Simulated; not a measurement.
# Simulated STM of V monolayer on Mo(100), started ferromagnetic, part 3 of 3

Aim: Tersoff-Hamann images and vacuum spectra of V monolayer on Mo(100), started ferromagnetic.

Plane-wave DFT, PBE, built-in PAW (the session's first sound run).

So far, work function, upper face (eV): step 2 (relaxing the slab) 3.57; step 3 (images and spectra) 3.55.

## 4. The same run with other settings

Level of this step: plane-wave DFT, PBE, built-in PAW; Tersoff-Hamann images.

A run with a changed input: it repeats the earlier run that gave the images with kpoints.mp_grid.grid from [14, 14, 1] to [4, 4, 1]; its output block differs too.

input.yaml reads:

```yaml
crystal:
  lattice:
    - [4.4547727215, 0.0, 0.0]
    - [0.0, 4.4547727215, 0.0]
    - [0.0, 0.0, 24.8688636364]
  atoms:
    - { symbol: Mo, position: [0.0, 0.5, 0.3417928589] }
    - { symbol: Mo, position: [0.5, 0.0, 0.3417928589] }
    - { symbol: Mo, position: [0.0, 0.0, 0.4051250651] }
    - { symbol: Mo, position: [0.5, 0.5, 0.4051250651] }
    - { symbol: Mo, position: [0.0, 0.5, 0.4680716504] }
    - { symbol: Mo, position: [0.5, 0.0, 0.4680716504] }
    - { symbol: Mo, position: [0.0, 0.0, 0.5317417547] }
    - { symbol: Mo, position: [0.5, 0.5, 0.5317417547] }
    - { symbol: Mo, position: [0.0, 0.5, 0.5962721691] }
    - { symbol: Mo, position: [0.5, 0.0, 0.5962721691] }
    - { symbol: V, position: [0.0, 0.0, 0.6506516509], spin: 3.0 }
    - { symbol: V, position: [0.5, 0.5, 0.6506516509], spin: 3.0 }
magnetization:
  spin_polarized: true
kpoints:
  mp_grid: { grid: [4, 4, 1] }
hamiltonian:
  xc: pbe
scf:
  occupations: { method: fermi_dirac, width: 0.05 }
  convergence: { dr2_threshold: 1.0e-09 }
  n_extra_bands: 25
efield:
  axis: 3
  dipole_correction: true
  ramp_position: 0.97
  ramp_width: 0.06
output:
  band_densities: [{ e_range: [-1.0, 0] }, { e_range: [0, 1.0] }]
  write_potential: true
  write_density: true
  volumetric_format: npy
```

Command:

```console
$ dft run input.yaml --threads 4 --pin off --max-ram 6144MiB --backend cpu --events-out ev --progress --plain --runs-dir out
```

Numbers of over 12 decimals in the logs are rounded to 6 here.

The program printed:

```text
[...]
Crystal: 12 atoms, lattice volume = 493.523 Å³
Basis set: ecut = 420 eV, 9723 PW (Γ)
Bands: 108, of which v1, the nominal top of the filled ones, is band 83 counted from 1 (82 counted from 0)
Symmetry: 16 space group operations
k-points: 6 of 16
[...]
Starting moments: Σ|m| = 6 μB on 2 of 12 sites
[...]
SCF iter   1: F=—  HF=-55389.052427 eV  |F-HF|=—  |Δ(HF+E_count)|=         —  Δρ=4.83e-2 (↑4.83e-2 ↓4.55e-2)  dr2=1.43e2  dr2_m=4.68e0  M=1.947 μB ∫|m|=2.855 μB  β_m=0.44  ethr=3.10e-3  p=0.000 e·Å  D=2.56e-8 V/Å  ΔV_dip=-0.00 eV  dr2_dipole=3.57e1  V_vac-E_F(+/−)=6.36/6.36 eV  ⟨swp⟩=9.6  Hψ=6381  notcnv=0  defer=6
[...]
SCF iter  22: F=-55377.592119 eV  HF=-55377.592119 eV  |F-HF|=8.73e-11  |Δ(HF+E_count)|=   2.90e-9  Δρ=1.40e-7 (↑1.40e-7 ↓8.75e-8)  dr2=2.64e-10  dr2_m=3.48e-11  M=3.057 μB ∫|m|=4.320 μB  ethr=1.00e-12  p=0.035 e·Å  D=1.30e-2 V/Å  ΔV_dip=-0.32 eV  dr2_dipole=3.37e-11  V_vac-E_F(+/−)=3.64/3.97 eV  ⟨swp⟩=10.1  Hψ=5662  notcnv=0
SCF 1 converged in 22 iterations: F = -55377.592119 eV  dr2 = 2.64e-10
[...]
SCF converged after 22 iterations
Magnetization: 3.0574 μB (84.5287 up, 81.4713 down)
Absolute magnetization: 4.3221 μB (∫|ρ↑−ρ↓|, with the PAW one-centre terms)
[...]
Per-site moments (μB) at R_I (Å): [(0.085080, 1.125292), (0.085080, 1.125292), (0.00258583, 1.123012), (0.00258583, 1.123012), (0.053123, 1.123012), (0.053123, 1.123012), (0.077005, 1.127297), (0.077005, 1.127297), (-0.224835, 1.074886), (-0.224835, 1.074886), (1.313588, 1.074886), (1.313588, 1.074886)]
Free energy (F): -55377.592119 eV
[...]
Internal energy: -55377.487944 eV  (E = F + TS)
E sigma→0 (E₀):  -55377.540032 eV
Entropy (-TS):   -0.104175 eV (-8.681 meV/atom)
Fermi energy:    5.226659 eV
Dipole field:    D = 0.012993 V/Å  (p = 0.035437 e·Å, saw-weighted, corrected)
Work function:   Φ+ = 3.6444 eV   Φ− = 3.9675 eV
[...]
--- Band table (eV; the first three rows and the last of 12) ---
  k-point 0 ↑: bands = [... 79 lower, 4.8697, 5.0533, 5.0862, 5.0862, 5.2798, 5.5410, 5.5410, 5.7174, ... 21 higher]
  k-point 1 ↑: bands = [... 79 lower, 4.8004, 4.9511, 4.9567, 4.9825, 5.4523, 5.4926, 5.5507, 5.6696, ... 21 higher]
  k-point 2 ↑: bands = [... 79 lower, 4.0344, 4.9076, 4.9076, 5.0071, 5.0071, 5.0665, 5.0665, 5.4867, ... 21 higher]
  k-point 5 ↓: bands = [... 79 lower, 4.9387, 5.2718, 5.2718, 5.5207, 5.5207, 5.8229, 5.8229, 6.2483, ... 21 higher]
--- Band densities, each state counted as filled ---
  window                                       electrons  max residual (eV)  cut levels
  e_range: [-1, 0]                   7.937500 + 7.000000             1.9e-6           0
  e_range: [0, 1]                    5.500000 + 5.625000             4.2e-4           0
```

Elapsed: 42 s, on 4 threads of Arm Neoverse V1, shared host; peak memory 1.6 GiB.

```tsv
quantity	this run	earlier run	difference
work function, upper face (eV)	3.644	3.551	0.093
work function, lower face (eV)	3.967	3.952	0.016
dipole along the normal (e·Å)	0.03544	0.04395	-0.0085
total moment (μB)	3.057	2.954	0.10
decay constant at -1 V (Å⁻¹)	1.016	1.011	0.0049
corrugation at -1 V, setpoint from 3.5 Å (Å)	0.05499	0.05862	-0.0036
corrugation at -1 V, setpoint from 3.5 Å, polarised tip (Å)	0.02358	0.03660	-0.013
decay constant at +1 V (Å⁻¹)	0.8842	0.8915	-0.0073
corrugation at +1 V, setpoint from 3.5 Å (Å)	0.1203	0.1209	-6.9e-4
```

What moves beyond 0.01 in its unit (for the dipole 0.5 % and 5e-5 e·Å, for corrugations under 0.1 Å a tenth of their size): dipole along the normal (-0.00851 e·Å), work function, upper face (+0.0931 eV), total moment (+0.104 μB), corrugation at -1 V, setpoint from 3.5 Å, polarised tip (-0.013 Å) and work function, lower face (+0.0156 eV).

The change shows in the results, which are not taken further.

## 5. A changed input

An input spoilt on purpose, to show how the run answers: it repeats the earlier run that gave the images with total_charge to -4, and scf.max_iter set to 75; its output block differs too.

input.yaml: that of step 4 with these lines changed.

```diff
@@ -21,3 +21,3 @@
 kpoints:
-  mp_grid: { grid: [4, 4, 1] }
+  mp_grid: { grid: [14, 14, 1] }
 hamiltonian:
@@ -28,2 +28,3 @@
   n_extra_bands: 25
+  max_iter: 75
 efield:
@@ -38 +39,2 @@
   volumetric_format: npy
+total_charge: -4
```

The program printed:

```text
Error: efield: with total_charge ≠ 0 without external_charges — the saw-weighted dipole of a charged cell depends on the ramp position (the isolated-slab reference a dipole correction restores does not exist for a charged slab), so the field energy is ill-defined under the jellium convention; neutralise the cell or drop the efield: block, which crystal.periodic lets a charged slab do
```

The job ended after 0.02 s (4 threads; peak memory 0.032 GiB).

The program refused the input before any cycle.

The program's message: “Error: efield: with total_charge ≠ 0 without external_charges — the saw-weighted dipole of a charged cell depends on the ramp position (the isolated-slab reference a dipole correction restores does no …”

The fault put into the input: a net charge in a cell with a dipole correction and no gate.

## 6. Summary of results

```json
{"work function": "3.55 eV", "filled states, sample bias -0.3 V, setpoint the mean density at 3.5 Å": "corrugation 0.054 Å, highest over Mo", "filled states, sample bias -1 V, setpoint the mean density at 3.5 Å": "corrugation 0.059 Å, highest over Mo", "filled states, sample bias -2 V, setpoint the mean density at 3.5 Å": "corrugation 0.065 Å, highest over Mo", "empty states, sample bias +0.3 V, setpoint the mean density at 3.5 Å": "corrugation 0.016 Å, highest over V", "empty states, sample bias +1 V, setpoint the mean density at 3.5 Å": "corrugation 0.12 Å, highest over V", "empty states, sample bias +2 V, setpoint the mean density at 3.5 Å": "corrugation 0.18 Å, highest over V"}
```

In words: The bright spots lie over Mo in the filled states and over V in the empty states, with corrugations from 0.016 to 0.18 Å. Between 3 and 5 Å the density falls as exp(−2κz) with κ from 0.86 to 1.04 Å⁻¹, so the current drops by a factor of 5.6 to 8.1 per ångström. A spin-polarised tip changes the corrugation; over all biases run the largest change is from 0.12 to 0.16 Å. The Tersoff-Hamann model takes an s-wave tip and leaves out forces between tip and sample. The in-plane cell was held at the value typed in, not relaxed. The magnetic order is the one reached from the typed start; other orders were not compared. Spin-orbit coupling is left out, which matters for the bands of elements this heavy.

[Logs are printed without paths, hosts, clocks, repeated set-up lines and the standing remarks that a program may print on its own settings, such as how far it seeks lower states.]

[Hosts, paths, dates, database ids (printed as entryN), source tags and the programs' standing remarks are cut or masked in the printed files.]
